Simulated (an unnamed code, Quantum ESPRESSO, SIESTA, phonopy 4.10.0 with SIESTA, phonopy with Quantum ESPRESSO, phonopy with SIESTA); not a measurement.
# KAl3 (Fm-3m): what a setting does to phonons from forces, part 2 of 3

Which setting is enough for the force constants of KAl3 (Fm-3m)?

Quantum ESPRESSO 7.5; DFT PBEsol, plane waves, GBRV ultrasoft pseudopotentials (first level; the others are named where they enter).

So far, highest optical zone-centre mode (no LO-TO term) (cm⁻¹): step 5 (force constants by phonopy, Quantum ESPRESSO PBEsol (own …) 251.

The structure was built from a prototype and need not be the compound's stable phase.

**7. From forces to phonons, energy shift 0.001 Ry**

Level of this step: DFT PBEsol, numerical atomic orbitals (SZ), PseudoDojo norm-conserving pseudopotentials converted to PSML (phonopy 4.10.0 with SIESTA).

Input file phonons.py:

```python
import numpy as np
import phonopy

ph = phonopy.load('phonopy_disp.yaml', produce_fc=False, is_nac=False)
f = np.load('forces.npy')
ph.forces = f - f.mean(axis=1, keepdims=True)
ph.produce_force_constants()
ph.symmetrize_force_constants()
ph.run_qpoints([[0, 0, 0]])
print('THz', np.round(ph.qpoints.frequencies[0], 3))
ph.set_irreps([0, 0, 0], degeneracy_tolerance=0.05)
ph.show_irreps()
```

Run with:

```bash
python phonons.py
```

The log of the run:

```text
THz [-0.     0.     0.     6.201  6.201  6.201  6.247  6.247  6.247  8.714
  8.714  8.714]

-------------------------------
  Irreducible representations
-------------------------------
q-point: [0. 0. 0.]
Point group: m-3m
Point group at q-point: m-3m

Original rotation matrices:

     1         2         3         4         5         6
 --------  --------  --------  --------  --------  --------
  1  0  0  -1  0  0   1  1  1  -1 -1 -1   0  1  0   0 -1  0
  0  1  0   0 -1  0   0  0 -1   0  0  1   1  0  0  -1  0  0
  0  0  1   0  0 -1  -1  0  0   1  0  0  -1 -1 -1   1  1  1

     7         8         9        10        11        12
 --------  --------  --------  --------  --------  --------
[...]
13        14        15        16        17        18
 --------  --------  --------  --------  --------  --------
[...]
37        38        39        40        41        42
[...]
43        44        45        46        47        48
[...]
Transformation matrix:

-0.500  0.000 -0.500
 0.000  0.500  0.500
 0.500  0.500 -0.000
[...]
C4^2       sgh       C2        sgd       C3        S6
[...]
C2        sgd       C3        S6        C4        S4
[...]
C3        S6        C2        sgd       C3        S6
[...]
C4        S4        C3        S6        C4        S4
[...]
C3        S6        C2        sgd       C3        S6
 --------  --------  --------  --------  --------  --------
[...]
C2        sgd       C3        S6        C4        S4
 --------  --------  --------  --------  --------  --------
[...]
0  0 -1   0  0  1   0  0 -1   0  0  1   0  0 -1   0  0  1
  0 -1  0   0  1  0  -1  0  0   1  0  0   0  1  0   0 -1  0

Character table:

  1 (  -0.000): T1u
    ( 3,   0.0) ( 3, 180.0) ( 1,   0.0) ( 1, 180.0) ( 1, 180.0) ( 1,   0.0)
    ( 1,   0.0) ( 1, 180.0) ( 1, 180.0) ( 1,   0.0) ( 1, 180.0) ( 1,   0.0)
    ( 1, 180.0) ( 1,   0.0) ( 1, 180.0) ( 1,   0.0) ( 0,   0.0) ( 0,   0.0)
[...]
4 (   6.201): Not found. Try adjusting tolerance value in IRREPS.
[...]
10 (   8.714): T1u
[...]
( 0,   0.0) ( 0,   0.0) ( 1, 180.0) ( 1,   0.0) ( 0,   0.0) ( 0,   0.0)
    ( 1, 180.0) ( 1,   0.0) ( 0,   0.0) ( 0,   0.0) ( 1,   0.0) ( 1, 180.0)
```

The highest optical mode goes from 251 cm⁻¹ in the first run to 291 cm⁻¹ in the same cell.

**8. The two compared: Quantum ESPRESSO PBEsol GBRV ultrasoft 40 (own cell) and SIESTA PBEsol SZ, shift 0.001 Ry**

Modes are matched by rank at each shared wavevector, so modes of unlike symmetry can be paired where their order differs.

Worked out from the results:

```
root-mean-square difference : 44.9 cm⁻¹
largest difference          : 58.62 cm⁻¹
```

Mode numbers are those of the first run; the acoustic modes at Γ are left out. Frequencies side by side, by row:

```csv
q (reciprocal lattice),mode,Quantum ESPRESSO PBEsol GBRV ultrasoft 40 (own cell) (cm⁻¹),"SIESTA PBEsol SZ, shift 0.001 Ry (cm⁻¹)"
0 0 0,4,148.2,206.8
0 0 0,5,148.2,206.8
0 0 0,6,148.2,206.8
0 0 0,7,176,208.4
0 0 0,8,176,208.4
0 0 0,9,176,208.4
0 0 0,10,251.2,290.7
0 0 0,11,251.2,290.7
0 0 0,12,251.2,290.7
```

The largest difference on the solved modes is 58.6 cm⁻¹, 23 % of the first level's highest frequency, between 148 and 207 cm⁻¹ as paired by rank.

**9. Forces on displaced atoms, energy shift 0.005 Ry**

Input file forces.py:

```python
import os
import numpy as np
from ase.io import read, write
from ase.units import Rydberg
from ase.calculators.siesta import Siesta
from ase.calculators.siesta.parameters import Species
from glob import glob

def calculator(label):
    return Siesta(label='siesta', directory=label, command='mpirun -n 2 siesta < PREFIX.fdf > PREFIX.out', xc='PBEsol', basis_set='SZ',
                  energy_shift=0.005 * Rydberg, mesh_cutoff=800 * Rydberg, spin='non-polarized', pseudo_path=os.path.abspath('pseudo'), symlink_pseudos=True,
                  species=[Species(symbol=e, basis_set='SZ', pseudopotential=e + '.psml') for e in ['K', 'Al']],
                  fdf_arguments={'kgrid.MonkhorstPack': ['10 0 0 0.0', '0 10 0 0.0', '0 0 10 0.0'], 'SCF.DM.Tolerance': 1e-6, 'MaxSCFIterations': 200, 'SCF.MustConverge': True,
                                 'ElectronicTemperature': '0.1 eV', 'SCF.Mixer.Weight': 0.2, 'SCF.Mixer.History': 8, 'Diag.ParallelOverK': True,
                                 'Grid.CellSampling': ['0.5 0.5 0.0', '0.5 0.0 0.5', '0.0 0.5 0.5']})

forces = []
for name in sorted(glob('POSCAR-*')):
    atoms = read(name, format='vasp')
    atoms.calc = calculator(name.replace('POSCAR', 'disp'))
    forces.append(atoms.get_forces())
    print(name, 'energy', round(atoms.get_potential_energy(), 6), 'eV  largest force', round(float(abs(forces[-1]).max()), 5), 'eV/A', flush=True)
np.save('forces.npy', np.array(forces))
```

Input file POSCAR:

```
K  Al
 1.0000000000000000
    -3.4829586999999989    0.0000000000000000    3.4829586999999997
     0.0000000000000000    3.4829587000000006    3.4829586999999975
    -3.4829586999999989    3.4829587000000024    0.0000000000000000
 K   Al 
   1   3
Direct
  0.0000000000000000  0.0000000000000000 -0.0000000000000000
  0.4999999999999999  0.5000000000000000  0.5000000000000000
  0.7499999999999999  0.7500000000000001  0.7500000000000000
  0.2499999999999999  0.2500000000000000  0.2500000000000000
```

Input file displace.py:

```python
import phonopy
from phonopy.interface.calculator import read_crystal_structure, write_supercells_with_displacements

cell, info = read_crystal_structure('POSCAR', interface_mode='vasp')
ph = phonopy.Phonopy(cell, supercell_matrix=[1, 1, 1], primitive_matrix='P')
ph.generate_displacements(distance=0.02)
write_supercells_with_displacements('vasp', ph.supercell, ph.supercells_with_displacements)
ph.save('phonopy_disp.yaml')
print(len(ph.supercells_with_displacements), 'displaced supercells of', len(ph.supercell), 'atoms')
```

Run with:

```bash
python displace.py
python forces.py
```

The log of the run:

```text
POSCAR-001 energy -1001.31236 eV  largest force 0.10838 eV/A
POSCAR-002 energy -1001.313137 eV  largest force 0.05327 eV/A
POSCAR-003 energy -1001.312981 eV  largest force 0.06359 eV/A
```

The largest force components lie between 0.053 and 0.11 eV/Å.

**10. Force constants by phonopy, energy shift 0.005 Ry**

phonons.py is that of step 7.

Run with:

```bash
python phonons.py
```

The log of the run:

```text
THz [-0.     0.     0.     6.555  6.555  6.555  6.63   6.63   6.63   8.751
  8.751  8.751]

-------------------------------
  Irreducible representations
-------------------------------
q-point: [0. 0. 0.]
Point group: m-3m
Point group at q-point: m-3m

Original rotation matrices:

     1         2         3         4         5         6
 --------  --------  --------  --------  --------  --------
  1  0  0  -1  0  0   1  1  1  -1 -1 -1   0  1  0   0 -1  0
  0  1  0   0 -1  0   0  0 -1   0  0  1   1  0  0  -1  0  0
  0  0  1   0  0 -1  -1  0  0   1  0  0  -1 -1 -1   1  1  1

     7         8         9        10        11        12
 --------  --------  --------  --------  --------  --------
[...]
13        14        15        16        17        18
 --------  --------  --------  --------  --------  --------
[...]
37        38        39        40        41        42
[...]
43        44        45        46        47        48
[...]
Transformation matrix:

-0.500  0.000 -0.500
 0.000  0.500  0.500
 0.500  0.500 -0.000
[...]
C4^2       sgh       C2        sgd       C3        S6
[...]
C2        sgd       C3        S6        C4        S4
[...]
C3        S6        C2        sgd       C3        S6
[...]
C4        S4        C3        S6        C4        S4
[...]
C3        S6        C2        sgd       C3        S6
 --------  --------  --------  --------  --------  --------
[...]
C2        sgd       C3        S6        C4        S4
 --------  --------  --------  --------  --------  --------
[...]
0  0 -1   0  0  1   0  0 -1   0  0  1   0  0 -1   0  0  1
  0 -1  0   0  1  0  -1  0  0   1  0  0   0  1  0   0 -1  0

Character table:

  1 (  -0.000): T1u
    ( 3,   0.0) ( 3, 180.0) ( 1,   0.0) ( 1, 180.0) ( 1, 180.0) ( 1,   0.0)
    ( 1,   0.0) ( 1, 180.0) ( 1, 180.0) ( 1,   0.0) ( 1, 180.0) ( 1,   0.0)
    ( 1, 180.0) ( 1,   0.0) ( 1, 180.0) ( 1,   0.0) ( 0,   0.0) ( 0,   0.0)
[...]
4 (   6.555): T2g
[...]
7 (   6.630): T1u
[...]
10 (   8.751): T1u
[...]
( 0,   0.0) ( 0,   0.0) ( 1, 180.0) ( 1,   0.0) ( 0,   0.0) ( 0,   0.0)
    ( 1, 180.0) ( 1,   0.0) ( 0,   0.0) ( 0,   0.0) ( 1,   0.0) ( 1, 180.0)
```

The highest optical mode goes from 251 cm⁻¹ in the first run to 292 cm⁻¹ in the same cell.

**11. The two compared: Quantum ESPRESSO PBEsol GBRV ultrasoft 40 (own cell) and SIESTA PBEsol SZ, shift 0.005 Ry**

Worked out from the results:

* root-mean-square difference: 53.73 cm⁻¹
* largest difference: 70.42 cm⁻¹

Optical modes, paired by symmetry label. Frequencies side by side, by row:

```csv
q (reciprocal lattice),mode,Quantum ESPRESSO PBEsol GBRV ultrasoft 40 (own cell) (cm⁻¹),"SIESTA PBEsol SZ, shift 0.005 Ry (cm⁻¹)"
0 0 0,4,148.2,218.7
0 0 0,5,148.2,218.7
0 0 0,6,148.2,218.7
0 0 0,7,176,221.2
0 0 0,8,176,221.2
0 0 0,9,176,221.2
0 0 0,10,251.2,291.9
0 0 0,11,251.2,291.9
0 0 0,12,251.2,291.9
```

The largest difference on the solved modes is 70.4 cm⁻¹, 28 % of the first level's highest frequency, on a mode that goes from 148 to 219 cm⁻¹.

**12. Displaced cells, energy shift 0.01 Ry**

forces.py, as its differences from that of step 9:

```diff
@@ -10,3 +10,3 @@
     return Siesta(label='siesta', directory=label, command='mpirun -n 2 siesta < PREFIX.fdf > PREFIX.out', xc='PBEsol', basis_set='SZ',
-                  energy_shift=0.005 * Rydberg, mesh_cutoff=800 * Rydberg, spin='non-polarized', pseudo_path=os.path.abspath('pseudo'), symlink_pseudos=True,
+                  energy_shift=0.01 * Rydberg, mesh_cutoff=800 * Rydberg, spin='non-polarized', pseudo_path=os.path.abspath('pseudo'), symlink_pseudos=True,
                   species=[Species(symbol=e, basis_set='SZ', pseudopotential=e + '.psml') for e in ['K', 'Al']],
```

POSCAR is that of step 9.

displace.py is that of step 9.

Run with:

```bash
python displace.py
python forces.py
```

The log of the run:

```text
POSCAR-001 energy -1001.070734 eV  largest force 0.1058 eV/A
POSCAR-002 energy -1001.071453 eV  largest force 0.05447 eV/A
POSCAR-003 energy -1001.071329 eV  largest force 0.06327 eV/A
```

The largest force components lie between 0.054 and 0.11 eV/Å.

**13. Force constants by phonopy, energy shift 0.01 Ry**

phonons.py is that of step 10.

Run with:

```bash
python phonons.py
```

The log of the run:

```text
THz [-0.    -0.    -0.     6.509  6.509  6.509  6.69   6.69   6.69   8.697
  8.697  8.697]

-------------------------------
  Irreducible representations
-------------------------------
q-point: [0. 0. 0.]
Point group: m-3m
Point group at q-point: m-3m

Original rotation matrices:

     1         2         3         4         5         6
 --------  --------  --------  --------  --------  --------
  1  0  0  -1  0  0   1  1  1  -1 -1 -1   0  1  0   0 -1  0
  0  1  0   0 -1  0   0  0 -1   0  0  1   1  0  0  -1  0  0
  0  0  1   0  0 -1  -1  0  0   1  0  0  -1 -1 -1   1  1  1

     7         8         9        10        11        12
 --------  --------  --------  --------  --------  --------
[...]
13        14        15        16        17        18
 --------  --------  --------  --------  --------  --------
[...]
37        38        39        40        41        42
[...]
43        44        45        46        47        48
[...]
Transformation matrix:

-0.500  0.000 -0.500
 0.000  0.500  0.500
 0.500  0.500 -0.000
[...]
C4^2       sgh       C2        sgd       C3        S6
[...]
C2        sgd       C3        S6        C4        S4
[...]
C3        S6        C2        sgd       C3        S6
[...]
C4        S4        C3        S6        C4        S4
[...]
C3        S6        C2        sgd       C3        S6
 --------  --------  --------  --------  --------  --------
[...]
C2        sgd       C3        S6        C4        S4
 --------  --------  --------  --------  --------  --------
[...]
0  0 -1   0  0  1   0  0 -1   0  0  1   0  0 -1   0  0  1
  0 -1  0   0  1  0  -1  0  0   1  0  0   0  1  0   0 -1  0

Character table:

  1 (  -0.000): T1u
    ( 3,   0.0) ( 3, 180.0) ( 1,   0.0) ( 1, 180.0) ( 1, 180.0) ( 1,   0.0)
    ( 1,   0.0) ( 1, 180.0) ( 1, 180.0) ( 1,   0.0) ( 1, 180.0) ( 1,   0.0)
    ( 1, 180.0) ( 1,   0.0) ( 1, 180.0) ( 1,   0.0) ( 0,   0.0) ( 0,   0.0)
[...]
4 (   6.509): T2g
[...]
7 (   6.690): T1u
[...]
10 (   8.697): T1u
[...]
( 0,   0.0) ( 0,   0.0) ( 1, 180.0) ( 1,   0.0) ( 0,   0.0) ( 0,   0.0)
    ( 1, 180.0) ( 1,   0.0) ( 0,   0.0) ( 0,   0.0) ( 1,   0.0) ( 1, 180.0)
```

The highest optical mode goes from 251 cm⁻¹ in the first run to 290 cm⁻¹ in the same cell.

**14. Side by side: Quantum ESPRESSO PBEsol GBRV ultrasoft 40 (own cell) and SIESTA PBEsol SZ, shift 0.01 Ry**

Worked out from the results:

```yaml
root_mean_square_difference: 53.19 cm⁻¹
largest_difference: 68.89 cm⁻¹
```

Optical modes, paired by symmetry label. Frequencies side by side, by row:

```csv
q (reciprocal lattice),mode,Quantum ESPRESSO PBEsol GBRV ultrasoft 40 (own cell) (cm⁻¹),"SIESTA PBEsol SZ, shift 0.01 Ry (cm⁻¹)"
0 0 0,4,148.2,217.1
0 0 0,5,148.2,217.1
0 0 0,6,148.2,217.1
0 0 0,7,176,223.2
0 0 0,8,176,223.2
0 0 0,9,176,223.2
0 0 0,10,251.2,290.1
0 0 0,11,251.2,290.1
0 0 0,12,251.2,290.1
```

The largest difference on the solved modes is 68.9 cm⁻¹, 27 % of the first level's highest frequency, on a mode that goes from 148 to 217 cm⁻¹.

**15. Forces on displaced atoms, energy shift 0.02 Ry**

forces.py, as its differences from that of step 12:

```diff
@@ -10,3 +10,3 @@
     return Siesta(label='siesta', directory=label, command='mpirun -n 2 siesta < PREFIX.fdf > PREFIX.out', xc='PBEsol', basis_set='SZ',
-                  energy_shift=0.01 * Rydberg, mesh_cutoff=800 * Rydberg, spin='non-polarized', pseudo_path=os.path.abspath('pseudo'), symlink_pseudos=True,
+                  energy_shift=0.02 * Rydberg, mesh_cutoff=800 * Rydberg, spin='non-polarized', pseudo_path=os.path.abspath('pseudo'), symlink_pseudos=True,
                   species=[Species(symbol=e, basis_set='SZ', pseudopotential=e + '.psml') for e in ['K', 'Al']],
```

POSCAR is that of step 12.

displace.py is that of step 12.

Run with:

```bash
python displace.py
python forces.py
```

The log of the run:

```text
POSCAR-001 energy -1000.357863 eV  largest force 0.09907 eV/A
POSCAR-002 energy -1000.358484 eV  largest force 0.05501 eV/A
POSCAR-003 energy -1000.358393 eV  largest force 0.06132 eV/A
```

The largest force components lie between 0.055 and 0.099 eV/Å.

**16. Force constants by phonopy, energy shift 0.02 Ry**

phonons.py is that of step 13.

Run with:

```bash
python phonons.py
```

The log of the run:

```text
THz [-0.    -0.     0.     6.469  6.469  6.469  6.726  6.726  6.726  8.385
  8.385  8.385]

-------------------------------
  Irreducible representations
-------------------------------
q-point: [0. 0. 0.]
Point group: m-3m
Point group at q-point: m-3m

Original rotation matrices:

     1         2         3         4         5         6
 --------  --------  --------  --------  --------  --------
  1  0  0  -1  0  0   1  1  1  -1 -1 -1   0  1  0   0 -1  0
  0  1  0   0 -1  0   0  0 -1   0  0  1   1  0  0  -1  0  0
  0  0  1   0  0 -1  -1  0  0   1  0  0  -1 -1 -1   1  1  1

     7         8         9        10        11        12
 --------  --------  --------  --------  --------  --------
[...]
13        14        15        16        17        18
 --------  --------  --------  --------  --------  --------
[...]
37        38        39        40        41        42
[...]
43        44        45        46        47        48
[...]
Transformation matrix:

-0.500  0.000 -0.500
 0.000  0.500  0.500
 0.500  0.500 -0.000
[...]
C4^2       sgh       C2        sgd       C3        S6
[...]
C2        sgd       C3        S6        C4        S4
[...]
C3        S6        C2        sgd       C3        S6
[...]
C4        S4        C3        S6        C4        S4
[...]
C3        S6        C2        sgd       C3        S6
 --------  --------  --------  --------  --------  --------
[...]
C2        sgd       C3        S6        C4        S4
 --------  --------  --------  --------  --------  --------
[...]
0  0 -1   0  0  1   0  0 -1   0  0  1   0  0 -1   0  0  1
  0 -1  0   0  1  0  -1  0  0   1  0  0   0  1  0   0 -1  0

Character table:

  1 (  -0.000): T1u
    ( 3,   0.0) ( 3, 180.0) ( 1,   0.0) ( 1, 180.0) ( 1, 180.0) ( 1,   0.0)
    ( 1,   0.0) ( 1, 180.0) ( 1, 180.0) ( 1,   0.0) ( 1, 180.0) ( 1,   0.0)
    ( 1, 180.0) ( 1,   0.0) ( 1, 180.0) ( 1,   0.0) ( 0,   0.0) ( 0,   0.0)
[...]
4 (   6.469): T2g
[...]
7 (   6.726): T1u
[...]
10 (   8.385): T1u
[...]
( 0,   0.0) ( 0,   0.0) ( 1, 180.0) ( 1,   0.0) ( 0,   0.0) ( 0,   0.0)
    ( 1, 180.0) ( 1,   0.0) ( 0,   0.0) ( 0,   0.0) ( 1,   0.0) ( 1, 180.0)
```

The highest optical mode goes from 251 cm⁻¹ in the first run to 280 cm⁻¹ in the same cell.

**17. The two compared: Quantum ESPRESSO PBEsol GBRV ultrasoft 40 (own cell) and SIESTA PBEsol SZ, shift 0.02 Ry**

Numbers from this step:

```yaml
root_mean_square_difference: 50.72 cm⁻¹
largest_difference: 67.55 cm⁻¹
```

Optical modes, paired by symmetry label. Frequencies side by side, by row:

```csv
q (reciprocal lattice),mode,Quantum ESPRESSO PBEsol GBRV ultrasoft 40 (own cell) (cm⁻¹),"SIESTA PBEsol SZ, shift 0.02 Ry (cm⁻¹)"
0 0 0,4,148.2,215.8
0 0 0,5,148.2,215.8
0 0 0,6,148.2,215.8
0 0 0,7,176,224.3
0 0 0,8,176,224.3
0 0 0,9,176,224.3
0 0 0,10,251.2,279.7
0 0 0,11,251.2,279.7
0 0 0,12,251.2,279.7
```

The largest difference on the solved modes is 67.5 cm⁻¹, 27 % of the first level's highest frequency, on a mode that goes from 148 to 216 cm⁻¹.

[end of part 2 of 3]

[Host names and launcher messages were left out of these logs when they were recorded.]

[Logs are printed without paths, hosts, clocks, repeated set-up lines and the standing remarks that a program may print on its own settings, such as how far it seeks lower states.]

[Hosts, paths, dates, database ids (printed as entryN), source tags and the programs' standing remarks are cut or masked in the printed files.]
